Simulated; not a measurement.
# CdO monolayer: optical mode 2 E' against strain, fitted and tested on a withheld row

System: CdO monolayer, 1 Cd and 1 O in the cell. From the study “CdO monolayer under biaxial strain in the plane of the sheet”.

Method: DFT LDA, scalar-relativistic, plane waves, PAW; PAW set soft_1. Settings shared by all rows: cutoff 420 eV, 9×9×1 k-mesh. These are harmonic frequencies at zero temperature: anharmonic shifts, linewidths and thermal expansion are left out. The starting cell was built on a prototype and not taken from a measurement. The PAW files were made for PBE; the program adapts parts of them to the functional of the run, but their partial waves stay those of PBE, an approximation that was not tested in this session. Only the zone centre was solved, so an instability at another wavevector cannot show here. In a sheet the LO-TO splitting vanishes at the zone centre, so no such term is missing here.

Optical modes are counted from below at rest and tracked from member to member by their patterns, and modes that stay within 0.3 cm⁻¹ of each other stand once; labels, where given, are those at rest; the cell is clamped and the atoms are relaxed.

Results; the value marked ? is withheld:

```
strain (%)  optical mode 2 E' (cm⁻¹)
        -3                     540.2
        -2                     510.9
        -1                         ?
         0                     453.9
         1                     426.2
         2                     399.1
         3                     372.4
         4                     346.2
         5                     320.3
```

**Question.** What optical mode 2 E' should the row at strain = -1 % hold? Fit a suitable law to the other rows.

**Law.** A mode that keeps its pattern shifts smoothly with strain, linearly at first; a cubic holds the slope and its change. In symbols, ω = c0 + c1 x + c2 x² + c3 x³, x in %, with optical mode 2 E' in cm⁻¹.

**Fit.** Least squares on 8 rows gives c0 = 453.9, c1 = -27.921, c2 = 0.26823 and c3 = -0.0054463.

```
strain (%)  computed     fit  computed − fit
        -3     540.2  540.22           -0.02
        -2     510.9  510.86            0.04
         0     453.9  453.90            0.00
         1     426.2  426.24           -0.04
         2     399.1  399.09            0.01
         3     372.4  372.40            0.00
         4     346.2  346.16            0.04
         5     320.3  320.32           -0.02
```

At zero strain the mode shifts by -27.9 cm⁻¹, or -6.15 %, for each percent of strain.

**Prediction.** At strain = -1 % the law predicts 482.09 cm⁻¹. The computed value is 482.1 cm⁻¹, within one unit of its last digit of the prediction. The row lies between fitted rows, so this is an interpolation. The miss is of the size of the rounding of the printed values.

Measured cost of this study's runs, whether or not they are used above (LDA, CdO, 2 atoms, k-mesh 9×9×1, cutoff 420 eV), all on 4 threads of Arm Neoverse V1, shared host:

| run | runs | wall time |
| --- | --- | --- |
| cell relaxation | 2 | 3.9 to 12 s each |
| DFPT phonons | 9 | 14 to 20 s each |
| SCF | 8 | 1.7 to 2.1 s each |

[Logs are printed without paths, hosts, clocks, repeated set-up lines and the standing remarks that a program may print on its own settings, such as how far it seeks lower states.]

[Hosts, paths, dates, database ids (printed as entryN), source tags and the programs' standing remarks are cut or masked in the printed files.]
